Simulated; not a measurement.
# AlCuTeSe: complex band structure

Aim: relax a made-up compound, AlCuTeSe, and see how good a tunnel barrier it would be. It is built by putting Se for part of the Te in the AlCuTe2 structure of space group I-42d, with the volume rescaled by atomic radii. The parent structure comes from the Materials Project.

Calculated with an electronic-structure code; PBEsol DFT, plane waves, PAW files, in the first sound run; inputs show where later runs differ.

The structure was built from a prototype and need not be the compound's stable phase.

## 1. The starting structure

Symmetry: I2_12_12_1, No. 24, orthorhombic system. The conventional cell has a = 5.911 Å, b = 5.911 Å, c = 11.766 Å, α = 90.00°, β = 90.00°, γ = 90.00°. Al has 2 Se at 2.58 Å and 2 Te at 2.58 Å nearest. Nearest to Cu lie 2 Te at 2.53 Å and 2 Se at 2.53 Å. Te has 2 Cu at 2.53 Å and 2 Al at 2.58 Å nearest. Nearest to Se lie 2 Cu at 2.53 Å and 2 Al at 2.58 Å. It derives from AlCuTe2. Se for part of the Te in the AlCuTe2 structure of space group I-42d. Farther neighbours and most contacts between anions are not listed.

## 2. Cell and atoms at rest

The substituted atoms don't fit the parent's cell, so cell and atoms relax together. A small smearing keeps the run stable in case the gap closes on the way.

Input file input.yaml:

```yaml
crystal:
  lattice:
    - [-2.9555865235, 2.9555865235, 5.8830875856]
    - [2.9555865235, -2.9555865235, 5.8830875856]
    - [2.9555865235, 2.9555865235, -5.8830875856]
  atoms:
    - { symbol: Al, position: [0.5, 0.5, 0.0] }
    - { symbol: Al, position: [0.25, 0.75, 0.5] }
    - { symbol: Cu, position: [0.0, 0.0, 0.0] }
    - { symbol: Cu, position: [0.75, 0.25, 0.5] }
    - { symbol: Te, position: [0.11664375, 0.125, 0.49164375] }
    - { symbol: Se, position: [0.875, 0.36664375, 0.99164375] }
    - { symbol: Se, position: [0.375, 0.88335625, 0.00835625] }
    - { symbol: Te, position: [0.63335625, 0.625, 0.50835625] }
kpoints:
  mp_grid: { grid: [6, 6, 6] }
scf:
  occupations: { method: gaussian, width: 0.03 }
hamiltonian:
  xc: pbesol
output:
  forces: true
  stress: true
relax:
  f_tol: 0.02
  max_steps: 60
  cell: {}
```

The run is started by

```sh
dft run input.yaml --threads 2 --pin off --max-ram 4096MiB --backend cpu --events-out ev --progress --plain --runs-dir out
```

Numbers of over 12 decimals in the logs are rounded to 6 here.

The program printed:

```text
Engine: dft, aarch64-unknown-linux-gnu
Pseudopotentials: kind: paw
Pseudopotential: Al, paw, valence charge 3, recommended cutoff 420 eV (normal), Al.paw
Pseudopotential: Cu, paw, valence charge 19, recommended cutoff 420 eV (normal), Cu.paw
Pseudopotential: Te, paw, valence charge 16, recommended cutoff 420 eV (normal), Te.paw
Pseudopotential: Se, paw, valence charge 16, recommended cutoff 420 eV (normal), Se.paw
Functional definition: PBEsol
  exchange = pbesol_x
  correlation = pbesol_c
Crystal: 8 atoms, lattice volume = 205.567 Å³
Basis set: ecut = 420 eV, 3987 PW (Γ), exchange–correlation on 100×100×100 points (8 copies of the dense FFT grid, shifted against one another)
Bands: 65, of which v1, the nominal top of the filled ones, is band 54 counted from 1 (53 counted from 0)
Symmetry: 4 space group operations
Space group: I212121 (ITA 24), of the structure as read, at distance tolerance 5.9e-5 Å
k-points: 46 of 216 (time reversal used)
Non-local potential: Al, projectors of the file, l = 0: 2, l = 1: 2, l = 2: 1
Non-local potential: Cu, projectors of the file, l = 0: 3, l = 1: 2, l = 2: 3, l = 3: 1
Non-local potential: Te, projectors of the file, l = 0: 2, l = 1: 2, l = 2: 2, l = 3: 2
Non-local potential: Se, projectors of the file, l = 0: 2, l = 1: 2, l = 2: 3, l = 3: 1
PAW form: soft (Blöchl's): semilocal exchange-correlation on the pseudo side does not see the compensation charge
PAW frozen core: Al, regenerated for the run's functional, and the local potential with it (the file was generated under x = pbe(κ = 0.804, μ = 0.219515), c = pbe(β = 0.066725))
PAW frozen core: Cu, regenerated for the run's functional, and the local potential with it (the file was generated under x = pbe(κ = 0.804, μ = 0.219515), c = pbe(β = 0.066725))
PAW frozen core: Te, regenerated for the run's functional, and the local potential with it (the file was generated under x = pbe(κ = 0.804, μ = 0.219515), c = pbe(β = 0.066725))
PAW frozen core: Se, regenerated for the run's functional, and the local potential with it (the file was generated under x = pbe(κ = 0.804, μ = 0.219515), c = pbe(β = 0.066725))
PAW one-centre angular grid: Al, 110 points (default); XC on 64 Gauss nodes
PAW one-centre angular grid: Cu, 590 points (default); XC on 64 Gauss nodes
PAW one-centre angular grid: Te, 590 points (default); XC on 64 Gauss nodes
PAW one-centre angular grid: Se, 590 points (default); XC on 64 Gauss nodes
Initial density: superposition of atomic densities (neutral atoms: chi_scale 0, normalization atom), corrected by the library's trained network
Initial wavefunctions: pseudopotential atomic-orbital guess
Functional: x = pbesol(κ = 0.804, μ = 0.123457), c = pbesol(β = 0.046)
SCF iter   1: F=—  HF=-38881.043724 eV  |F-HF|=—  |Δ(HF+E_count)|=         —  Δρ=6.41e-3  dr2=5.44e-2  ethr=1.77e-3  ⟨swp⟩=7.0  Hψ=11972  notcnv=0  defer=34
preconditioner: auto → Resta (q_TF=auto, 2.451 Å⁻¹)  ε∞=6.6  [insulator: Δε(μ)=0.593 eV  Ē_g=7.905 eV  σ=0.030 eV  W_gap=1.00  n_scr=60 (ndim 8)  ℏωp=18.7 eV  f_vac=0.084  D(μ)=0.00/eV (n_scr^D=0)  ε∞_Penn≈6.6]
SCF iter   2: F=—  HF=-38881.044082 eV  |F-HF|=—  |Δ(HF+E_count)|=   3.57e-4  Δρ=5.88e-3  dr2=5.06e-2  ethr=5.03e-5  ⟨swp⟩=2.0  Hψ=6214  notcnv=0  defer=226
SCF iter   3: F=—  HF=-38881.032459 eV  |F-HF|=—  |Δ(HF+E_count)|=   1.16e-2  Δρ=1.45e-3  dr2=4.10e-3  ethr=4.68e-5  ⟨swp⟩=2.0  Hψ=3822  notcnv=0  defer=226
SCF iter   4: F=—  HF=-38881.031943 eV  |F-HF|=—  |Δ(HF+E_count)|=   5.17e-4  Δρ=3.24e-4  dr2=4.48e-4  ethr=3.79e-6  ⟨swp⟩=2.0  Hψ=3620  notcnv=0  defer=226
SCF iter   5: F=—  HF=-38881.031987 eV  |F-HF|=—  |Δ(HF+E_count)|=   4.42e-5  Δρ=1.64e-4  dr2=6.31e-5  ethr=4.15e-7  ⟨swp⟩=2.0  Hψ=4067  notcnv=0  defer=226
SCF iter   6: F=—  HF=-38881.031994 eV  |F-HF|=—  |Δ(HF+E_count)|=   6.90e-6  Δρ=4.21e-5  dr2=3.82e-6  ethr=5.84e-8  ⟨swp⟩=2.0  Hψ=4880  notcnv=0  defer=226
SCF iter   7: F=—  HF=-38881.031996 eV  |F-HF|=—  |Δ(HF+E_count)|=   2.74e-6  Δρ=2.71e-5  dr2=1.26e-6  ethr=3.54e-9  ⟨swp⟩=2.0  Hψ=4880  notcnv=0  defer=226
SCF iter   8: F=-38881.031997 eV  HF=-38881.031997 eV  |F-HF|=8.85e-8  |Δ(HF+E_count)|=   2.87e-7  Δρ=7.19e-6  dr2=9.62e-8  ethr=9.26e-11  ⟨swp⟩=3.7  Hψ=11545  notcnv=0
SCF 1 converged in 8 iterations: F = -38881.031997 eV  dr2 = 9.62e-8
  greatest PAW one-centre occupation: 1.000 electrons in one spin orbital (limit 2), on the Cu atom at site 3 (counted from 0), in its partial waves of l = 0
relax step   1: F+E_penalty+E_count = -38881.03199664 eV  Δ(F+E_penalty+E_count) = +0.000e0 eV  max|allowed force component| = 1.261e0 eV/Å  Δτ_max = 0.0000 Å  P = -3.262 GPa  Ω = 205.567 Å³  (8 SCF iters, dr2 threshold 1.00e-7 eV, accepted)
Crystal: 8 atoms, lattice volume = 192.321 Å³
Basis set: ecut = 420 eV, 3759 PW (Γ), exchange–correlation on 100×100×100 points (8 copies of the dense FFT grid, shifted against one another)
Initial density: handed on by an earlier stage of this run
Initial wavefunctions: those handed on with the density
iter 1 solved again at ethr=7.12e-5 eV; its pass at ethr=3.10e-3 eV (dr2=7.69e-2 eV) is discarded
SCF iter   1: F=—  HF=-38881.405650 eV  |F-HF|=—  |Δ(HF+E_count)|=         —  Δρ=6.39e-3  dr2=7.65e-2  ethr=7.12e-5  ⟨swp⟩=3.0  Hψ=14078  notcnv=0
preconditioner: auto → Resta (q_TF=auto, 2.478 Å⁻¹)  ε∞=6.5  [insulator: Δε(μ)=0.660 eV  Ē_g=8.245 eV  σ=0.030 eV  W_gap=1.00  n_scr=44 (ndim 8)  ℏωp=19.3 eV  f_vac=0.044  D(μ)=0.00/eV (n_scr^D=0)  ε∞_Penn≈6.5]
SCF iter   2: F=—  HF=-38881.397577 eV  |F-HF|=—  |Δ(HF+E_count)|=   8.07e-3  Δρ=4.33e-3  dr2=3.61e-2  ethr=7.09e-5  ⟨swp⟩=2.3  Hψ=4249  notcnv=0
SCF iter   3: F=—  HF=-38881.395597 eV  |F-HF|=—  |Δ(HF+E_count)|=   1.98e-3  Δρ=4.51e-3  dr2=3.00e-2  ethr=3.34e-5  ⟨swp⟩=2.2  Hψ=5987  notcnv=0
SCF iter   4: F=—  HF=-38881.389800 eV  |F-HF|=—  |Δ(HF+E_count)|=   5.80e-3  Δρ=8.33e-4  dr2=1.50e-3  ethr=2.77e-5  ⟨swp⟩=2.0  Hψ=4431  notcnv=0  defer=230
SCF iter   5: F=—  HF=-38881.389719 eV  |F-HF|=—  |Δ(HF+E_count)|=   8.08e-5  Δρ=1.44e-4  dr2=5.00e-5  ethr=1.39e-6  ⟨swp⟩=2.0  Hψ=3956  notcnv=0  defer=230
SCF iter   6: F=—  HF=-38881.389727 eV  |F-HF|=—  |Δ(HF+E_count)|=   8.72e-6  Δρ=1.20e-4  dr2=2.05e-5  ethr=4.63e-8  ⟨swp⟩=2.0  Hψ=4876  notcnv=0  defer=230
SCF iter   7: F=—  HF=-38881.389733 eV  |F-HF|=—  |Δ(HF+E_count)|=   5.69e-6  Δρ=3.50e-5  dr2=2.24e-6  ethr=1.90e-8  ⟨swp⟩=2.0  Hψ=4866  notcnv=0  defer=230
SCF iter   8: F=-38881.389733 eV  HF=-38881.389732 eV  |F-HF|=8.13e-8  |Δ(HF+E_count)|=   6.17e-7  Δρ=1.13e-5  dr2=2.79e-7  ethr=7.41e-10  ⟨swp⟩=5.0  Hψ=11315  notcnv=0
[...]
iter 1 solved again at ethr=3.91e-6 eV; its pass at ethr=3.10e-3 eV (dr2=4.22e-3 eV) is discarded
SCF iter   1: F=—  HF=-38881.432492 eV  |F-HF|=—  |Δ(HF+E_count)|=         —  Δρ=1.61e-3  dr2=4.75e-3  ethr=3.91e-6  ⟨swp⟩=2.7  Hψ=13583  notcnv=0
preconditioner: auto → Resta (q_TF=auto, 2.478 Å⁻¹)  ε∞=6.5  [insulator: Δε(μ)=0.692 eV  Ē_g=8.266 eV  σ=0.030 eV  W_gap=1.00  n_scr=44 (ndim 8)  ℏωp=19.3 eV  f_vac=0.052  D(μ)=0.00/eV (n_scr^D=0)  ε∞_Penn≈6.5]
SCF iter   2: F=—  HF=-38881.431858 eV  |F-HF|=—  |Δ(HF+E_count)|=   6.33e-4  Δρ=9.07e-4  dr2=1.59e-3  ethr=3.91e-6  ⟨swp⟩=2.7  Hψ=4639  notcnv=0
SCF iter   3: F=—  HF=-38881.432270 eV  |F-HF|=—  |Δ(HF+E_count)|=   4.12e-4  Δρ=1.51e-3  dr2=2.78e-3  ethr=1.47e-6  ⟨swp⟩=2.0  Hψ=5706  notcnv=0  recentre
SCF iter   4: F=—  HF=-38881.431660 eV  |F-HF|=—  |Δ(HF+E_count)|=   6.11e-4  Δρ=1.96e-4  dr2=8.75e-5  ethr=1.47e-6  ⟨swp⟩=2.0  Hψ=5484  notcnv=0
SCF iter   5: F=—  HF=-38881.431621 eV  |F-HF|=—  |Δ(HF+E_count)|=   3.82e-5  Δρ=4.88e-5  dr2=8.73e-6  ethr=8.10e-8  ⟨swp⟩=2.6  Hψ=4336  notcnv=0
SCF iter   6: F=—  HF=-38881.431621 eV  |F-HF|=—  |Δ(HF+E_count)|=   3.84e-8  Δρ=1.87e-5  dr2=1.39e-6  ethr=8.08e-9  ⟨swp⟩=2.0  Hψ=5105  notcnv=0
SCF iter   7: F=-38881.431622 eV  HF=-38881.431622 eV  |F-HF|=5.06e-9  |Δ(HF+E_count)|=   2.58e-7  Δρ=9.60e-6  dr2=2.23e-7  ethr=7.41e-10  ⟨swp⟩=4.8  Hψ=10313  notcnv=0
SCF 3 converged in 7 iterations: F = -38881.431622 eV  dr2 = 2.23e-7
relax step   3: F+E_penalty+E_count = -38881.43162172 eV  Δ(F+E_penalty+E_count) = -4.189e-2 eV  max|allowed force component| = 1.447e-1 eV/Å  Δτ_max = 0.0451 Å  P = -0.080 GPa  Ω = 192.351 Å³  energy of the carried Pulay correction = +2.843e-3 eV  (7 SCF iters, dr2 threshold 8.00e-7 eV, accepted)
[...]
relax step   4: F+E_penalty+E_count = -38881.43803679 eV  Δ(F+E_penalty+E_count) = -6.415e-3 eV  max|allowed force component| = 4.554e-2 eV/Å  Δτ_max = 0.0337 Å  P = -0.157 GPa  Ω = 192.365 Å³  energy of the carried Pulay correction = +2.839e-3 eV  (6 SCF iters, dr2 threshold 8.00e-7 eV, accepted)
[...]
relax step   5: F+E_penalty+E_count = -38881.43902081 eV  Δ(F+E_penalty+E_count) = -9.840e-4 eV  max|allowed force component| = 6.133e-3 eV/Å  Δτ_max = 0.0131 Å  P = +0.045 GPa  Ω = 191.680 Å³  energy of the carried Pulay correction = +2.992e-3 eV  (7 SCF iters, dr2 threshold 1.30e-7 eV, accepted)
[...]
relax step   6: F+E_penalty+E_count = -38881.43902674 eV  Δ(F+E_penalty+E_count) = -5.929e-6 eV  max|allowed force component| = 7.022e-4 eV/Å  Δτ_max = 0.0011 Å  P = +0.003 GPa  Ω = 191.811 Å³  energy of the carried Pulay correction = +2.963e-3 eV  (6 SCF iters, dr2 threshold 9.10e-9 eV, accepted)
Basis set: ecut = 420 eV, 3751 PW (Γ), exchange–correlation on 96×96×96 points (8 copies of the dense FFT grid, shifted against one another)
Initial wavefunctions: pseudopotential atomic-orbital guess (no wavefunctions were taken with the density)
iter 1 solved again at ethr=1.21e-7 eV; its pass at ethr=3.10e-3 eV (dr2=1.30e-4 eV) is discarded
SCF iter   1: F=—  HF=-38881.436069 eV  |F-HF|=—  |Δ(HF+E_count)|=         —  Δρ=8.26e-5  dr2=1.79e-6  ethr=1.21e-7  ⟨swp⟩=4.0  Hψ=20980  notcnv=0
preconditioner: auto → Resta (q_TF=auto, 2.479 Å⁻¹)  ε∞=6.5  [insulator: Δε(μ)=0.709 eV  Ē_g=8.280 eV  σ=0.030 eV  W_gap=1.00  n_scr=44 (ndim 8)  ℏωp=19.3 eV  f_vac=0.050  D(μ)=0.00/eV (n_scr^D=0)  ε∞_Penn≈6.5]
SCF iter   2: F=—  HF=-38881.436088 eV  |F-HF|=—  |Δ(HF+E_count)|=   1.89e-5  Δρ=1.06e-4  dr2=1.42e-5  ethr=1.65e-9  ⟨swp⟩=2.0  Hψ=5475  notcnv=0
SCF iter   3: F=—  HF=-38881.436088 eV  |F-HF|=—  |Δ(HF+E_count)|=   1.14e-7  Δρ=5.93e-5  dr2=2.69e-6  ethr=1.65e-9  ⟨swp⟩=2.2  Hψ=5488  notcnv=0
SCF iter   4: F=—  HF=-38881.436087 eV  |F-HF|=—  |Δ(HF+E_count)|=   1.19e-6  Δρ=6.74e-6  dr2=4.02e-8  ethr=1.65e-9  ⟨swp⟩=2.0  Hψ=5474  notcnv=0
SCF iter   5: F=—  HF=-38881.436087 eV  |F-HF|=—  |Δ(HF+E_count)|=   1.75e-8  Δρ=4.26e-6  dr2=1.26e-8  ethr=3.72e-11  ⟨swp⟩=2.0  Hψ=5106  notcnv=0
SCF iter   6: F=—  HF=-38881.436087 eV  |F-HF|=—  |Δ(HF+E_count)|=   9.95e-9  Δρ=9.74e-7  dr2=9.03e-10  ethr=1.17e-11  ⟨swp⟩=2.0  Hψ=5474  notcnv=0
SCF iter   7: F=-38881.436087 eV  HF=-38881.436087 eV  |F-HF|=2.91e-11  |Δ(HF+E_count)|=  8.00e-11  Δρ=2.01e-7  dr2=4.30e-11  ethr=1.00e-12  ⟨swp⟩=4.0  Hψ=13138  notcnv=0
SCF 7 converged in 7 iterations: F = -38881.436087 eV  dr2 = 4.30e-11
relax step   7: F+E_penalty+E_count = -38881.43608720 eV  Δ(F+E_penalty+E_count) = +2.940e-3 eV  max|allowed force component| = 8.638e-4 eV/Å  Δτ_max = 0.0000 Å  P = +0.001 GPa  Ω = 191.811 Å³  stress off target by 4.54e-3 GPa  SCF on the basis re-selected at this cell (its energy is not comparable with the rows above)  (7 SCF iters)
basis re-selected at this cell: Δ(F+E_penalty+E_count) = +2.940e-3 eV, ΔP = -0.002 GPa vs the last step (what re-selecting the basis moved, of the pressure what is left beyond the Pulay correction that the steps carried, after the strain that the cell walked since its last selection, with what the two solves' SCF thresholds leave and, on support functions, any second-order correction that the steps lacked; it is no measure of the basis error at this ecutwfc). The dense FFT grid was sized anew with the basis: this SCF ran on 48×48×48 points, the steps before it on 50×50×50, so part of this shift can come from that change (see relax.cell in the input reference). [rest of the remark cut]
SCF converged after 7 iterations
Free energy (F): -38881.436087 eV
Harris-Foulkes:  -38881.436087 eV  (|F-HF|=2.91e-11)
Internal energy: -38881.436087 eV  (E = F + TS)
E sigma→0 (E₀):  -38881.436087 eV
Fermi energy:    8.429369 eV
--- Per-component energies (eV) ---
  E_band       = -2318.111654
  E_kinetic    = 1247.937293
  E_local      = -20711.378370  (includes V_loc(G=0)·N_el)
  E_nonlocal   = -978.286170
  E_hartree    = 10038.399888
  E_xc         = -708.110480
  E_vxc        = -691.103970  (∫ρ·V_xc dr)
  E_paw        = -17084.399530  (= ΣΔE_a)
  E_vpaw       = -1262.080120  (= ΣTr[D̂ρ^β])
  E_aug_tail   = -0.001011  (compensation charges beyond the density's cutoff)
  E_ewald      = -10688.814919
  E_core_change = 3.217214  (= ΣΔE_core)
  E_smearing   = -0.000000  (= −TS)
  E_closure    = 0.000000  (closes the sum)
  Σ components = -38881.436087   (vs F -38881.436087, Δ=0.00e0)
--- Forces (eV/Å), atoms counted from 1 ---
  atom   1  Al     0.00000000     0.00000000     0.00009721
  atom   2  Al     0.00000000     0.00000000    -0.00009721
  atom   3  Cu     0.00000000     0.00000000     0.00037579
  atom   4  Cu     0.00000000     0.00000000    -0.00037579
  atom   5  Te     0.00000000     0.00030442    -0.00000000
  atom   6  Se    -0.00086385     0.00000000    -0.00000000
  atom   7  Se     0.00086385     0.00000000     0.00000000
  atom   8  Te     0.00000000    -0.00030442     0.00000000
  max |Σ_I F_I| component: 1.30e-18 eV/Å
--- Stress (GPa, compression-positive) ---
        0.004544       0.000000       0.000000
        0.000000      -0.001510       0.000000
        0.000000       0.000000       0.000668
  P = ⅓ Tr σ = 0.0012 GPa (0.012 kbar)
--- Relaxed structure (6 steps of the walk, 6 accepted, 1 SCFs on fresh bases) ---
  F+E_penalty+E_count = -38881.43608720 eV   max|allowed force component| = 8.638e-4 eV/Å   (the final SCF, on the basis selected at the relaxed cell)
  cell:  # Å, volume = 191.8111 Å³
    - [-2.887821, 2.896804, 5.732241]
    - [2.887821, -2.896804, 5.732241]
    - [2.887821, 2.896804, -5.732241]
  atoms:
    - { symbol: Al, position: [0.508984, 0.508984, 0.0] }
    - { symbol: Al, position: [0.241016, 0.741016, 0.500000] }
    - { symbol: Cu, position: [0.012058, 0.012058, 0.0] }
    - { symbol: Cu, position: [0.737942, 0.237942, 0.500000] }
    - { symbol: Te, position: [0.111403, 0.125000, 0.486403] }
    - { symbol: Se, position: [0.875, 0.374285, 0.999285] }
    - { symbol: Se, position: [0.375000, 0.875715, 0.000714586] }
    - { symbol: Te, position: [0.638597, 0.625000, 0.513597] }
```

Elapsed: 2.6 min, on 2 threads of Arm Neoverse V2, shared host; peak memory 0.83 GiB; 5.1 min of CPU time.

The steps of the relaxation:

```tsv
step	energy less that of the first step (eV)	largest force component (eV/Å)	pressure (GPa)	volume (Å³)
1	0.0000	1.2605	-3.26	205.57
2	-0.3577	0.5808	0.04	192.32
3	-0.3996	0.1447	-0.08	192.35
4	-0.4060	0.0455	-0.16	192.36
5	-0.4070	0.0061	0.05	191.68
6	-0.4070	0.0007	0.00	191.81
7*	-0.4041	0.0009	0.00	191.81
```

Relaxation steps marked * repeat the geometry before them on a plane-wave basis chosen anew for their cell, so energy and pressure can jump there.

Forces are held to the 4 operations that the run works with; a distortion that breaks them can't arise in this run.

```tsv
conventional cell, symmetrised	before	after	change
a (Å)	5.911	5.776	-2.3 %
b (Å)	5.911	5.794	-2.0 %
c (Å)	11.766	11.464	-2.6 %
volume (Å³/atom)	25.70	23.98	-6.7 %
```

The atoms that moved most (Å, as changes of fractional coordinates times the final cell):

```tsv
atom	dx	dy	dz	length
Cu4	0.000	0.000	-0.138	0.138
Cu3	0.000	0.000	0.138	0.138
Al1	0.000	0.000	0.103	0.103
Al2	0.000	0.000	-0.103	0.103
Se6	0.044	0.000	0.000	0.044
Se7	-0.044	0.000	0.000	0.044
Te5	0.000	-0.030	0.000	0.030
Te8	0.000	0.030	0.000	0.030
```

The relaxed structure:

```cif
data_structure
_symmetry_space_group_name_H-M 'P 1'
_symmetry_Int_Tables_number 1
_cell_length_a 7.0420
_cell_length_b 7.0420
_cell_length_c 7.0420
_cell_angle_alpha 131.580
_cell_angle_beta 131.419
_cell_angle_gamma 71.021
_cell_volume 191.81
loop_
_atom_site_label
_atom_site_type_symbol
_atom_site_fract_x
_atom_site_fract_y
_atom_site_fract_z
_atom_site_occupancy
Al1 Al 0.50898 0.50898 0.00000 1
Al2 Al 0.24102 0.74102 0.50000 1
Cu3 Cu 0.01206 0.01206 0.00000 1
Cu4 Cu 0.73794 0.23794 0.50000 1
Te5 Te 0.11140 0.12500 0.48640 1
Se6 Se 0.87500 0.37429 0.99929 1
Se7 Se 0.37500 0.87571 0.00071 1
Te8 Te 0.63860 0.62500 0.51360 1
```

This step gave:

```
free energy  : -38881.4361 eV
Fermi energy : 8.429 eV
pressure     : 0.001234 GPa
```

The largest force component on a free atom ends at 8.6e-4 eV/Å.

(Part 1 of 3 ends here.)

[Logs are printed without paths, hosts, clocks, repeated set-up lines and the standing remarks that a program may print on its own settings, such as how far it seeks lower states.]

[Hosts, paths, dates, database ids (printed as entryN), source tags and the programs' standing remarks are cut or masked in the printed files.]
